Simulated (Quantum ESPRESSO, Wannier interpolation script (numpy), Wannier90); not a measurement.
# Spin Hall response of 1T HfTe2 monolayer, part 3 of 3

How well does 1T HfTe2 monolayer turn a charge current into a spin current?

Quantum ESPRESSO and Wannier90; PBE, plane waves, spinors with spin–orbit coupling; Wannier interpolation.

So far. Step 10 (Berry-phase sums): On the meshes from coarse to fine the spin Hall component z:xy at 100 K reads 0.012, 0.027 and 0.021 (hbar/e) e²/h. The value is small, and the last step changes it by about 0.006. Step 10 (Berry-phase sums): The flow of the hybrid Wannier centres of the lowest 16 bands gives Z₂ = 0; the Fermi energy cuts bands, so no quantised response follows.

## Step 11: Spin Hall conductivity by postw90

Level of this step: PBE plane-wave DFT on spinors with spin-orbit coupling, PseudoDojo norm-conserving fully relativistic potentials; Wannier interpolation, rigid bands, intrinsic parts (Wannier90).

postw90 gives one component by its own formula, as a check of size and sign.

w.win

```
(the same file with)
berry = true
berry_task = shc
shc_method = qiao
berry_kmesh = 44 44 1
shc_alpha = 1
shc_beta = 2
shc_gamma = 3
kubo_adpt_smr = false
kubo_smr_fixed_en_width = 0.05
fermi_energy_min = 0.2281
fermi_energy_max = 2.2281
fermi_energy_step = 0.1
```

Launch:

```
$ OMP_NUM_THREADS=1 mpirun -n 4 postw90.x w > shc.out
```

The log of the run:

```text
[excerpt: banners, tables of k-points and intermediate centres left out]
                                    SYSTEM
                                    ------
                              Lattice Vectors (Ang)
                    a_1     3.974323   0.000000   0.000000
                    a_2    -1.987162   3.441865   0.000000
                    a_3     0.000000   0.000000  16.610000
                   Unit Cell Volume:     227.20961  (Ang^3)
                        Reciprocal-Space Vectors (Ang^-1)
                    b_1     1.580945   0.912759  -0.000000
                    b_2     0.000000   1.825518   0.000000
                    b_3     0.000000  -0.000000   0.378277
 *----------------------------------------------------------------------------*
 |   Site       Fractional Coordinate          Cartesian Coordinate (Ang)     |
 +----------------------------------------------------------------------------+
 | hf   1   0.00000   0.00000   0.50000   |    0.00000   0.00000   8.30500    |
 | te   1   0.33333   0.66667   0.60668   |   -0.00000   2.29458  10.07700    |
 | te   2   0.66667   0.33333   0.39332   |    1.98716   1.14729   6.53300    |
 *----------------------------------------------------------------------------*
 *-------------------------------- POSTW90 -----------------------------------*
 |  Number of Wannier Functions               :                28             |
 |  Number of electrons per state             :                 1             |
 |  Scissor shift applied to conduction bands :             0.000             |
 |  Number of valence bands                   :       not defined             |
 |  Fermi energy     :      21 steps from    0.228 to    2.228 eV             |
 |  Output verbosity (1=low, 5=high)          :                 1             |
[... cut ...]
 | Completeness relation is fully satisfied [Eq. (B1), PRB 56, 12847 (1997)]  |
 +----------------------------------------------------------------------------+
 |                  b_k Vectors (Ang^-1) and Weights (Ang^2)                  |
 |                  ----------------------------------------                  |
 |            No.         b_k(x)      b_k(y)      b_k(z)        w_b           |
 |            ---        --------------------------------     --------        |
 +----------------------------------------------------------------------------+
 |                           b_k Directions (Ang^-1)                          |
 |                           -----------------------                          |
 |            No.           x           y           z                         |
 |            ---        --------------------------------                     |
 +----------------------------------------------------------------------------+
 Reading restart information from file w.chk :
 written on   at 00:02:21 ... done
 Reading overlaps from w.mmn in get_AA_R
 Computed and read Wannier centres different. This can happen for guiding_centres=T
 Reading spin matrices from w.spn in get_SS_R : Created
 Reading spin matrices from w.spn in get_SHC_R : Created
 Reading overlaps from w.mmn in get_SHC_R
 Properties calculated in module  b e r r y
   * Spin Hall Conductivity
     Qiao's SHC (Phys.Rev.B 98.214402)
     Fermi energy scan
 Calculation started
 Interpolation grid: 44 44 1
 Using fixed smearing
       fixed smearing width    0.050 eV
 Output data files related to Spin Hall conductivity:
   * w-shc-fermiscan.dat
 All done: postw90 exiting
```

T = 0 K, mesh [44, 44, 1]. Table of spin Hall conductivity, z:xy by shift of the Fermi energy, zero at the Fermi energy typed for the model:

```tsv
shift of the Fermi energy (eV)	spin Hall conductivity, z:xy ((hbar/e) e²/h)
-1.000	0.322
-0.900	0.362
-0.800	0.38
-0.700	0.431
-0.600	0.426
-0.500	0.446
-0.400	0.445
-0.300	0.388
-0.200	0.289
-0.100	0.22
0.000	0.093
0.100	-0.068
0.200	-0.127
0.300	-0.209
0.400	-0.246
0.500	-0.261
0.600	-0.206
0.700	-0.027
0.800	-0.226
0.900	-0.384
1.000	-0.44
```

The scan is centred on the Fermi energy typed for the model. At zero temperature and on this coarse mesh it is a rough check: at zero shift it gives 0.093 against 0.021 from the script's dense sum, whose Fermi energy is moved by +62 meV.

## Step 12: Results

* spin Hall conductivity z:xy (spin:current,field) at 100 K: 0.021 (hbar/e) e²/h
* Wannier functions: 28, miss along the path 22 meV r.m.s. near the Fermi energy
* Z₂ index of the sheet: 0

The spin Hall conductivity z:xy is 0.021 (hbar/e) e²/h. Within ±1.0 eV this spin Hall component is largest in size, about -0.49, with the Fermi energy shifted by 0.90 eV, and it changes sign in that range; away from zero shift the mesh wasn't checked. The largest component of the tensor is another one, x:xx with 0.103 on the last mesh and 0.105 on the one before. The flow of the hybrid Wannier centres of the lowest 16 bands gives Z₂ = 0; the Fermi energy cuts bands, so no quantised response follows. Only the intrinsic part is computed; wherever there are carriers, scattering adds side-jump and skew parts of either sign.

[Logs and program files are shortened in this print: banners, set-up blocks, solver, clock and traceback lines can be left out without a mark of their own.]

[Logs are printed without paths, hosts, clocks, repeated set-up lines and the standing remarks that a program may print on its own settings, such as how far it seeks lower states.]

[Hosts, paths, dates, database ids (printed as entryN), source tags and the programs' standing remarks are cut or masked in the printed files.]

[Where a cell is said to come from a database of computed structures, the database is the Materials Project.]

[Lattice constants of own cells that a recipe calls measured were typed without a cited source.]

[This study's Quantum ESPRESSO runs used version 7.5.]
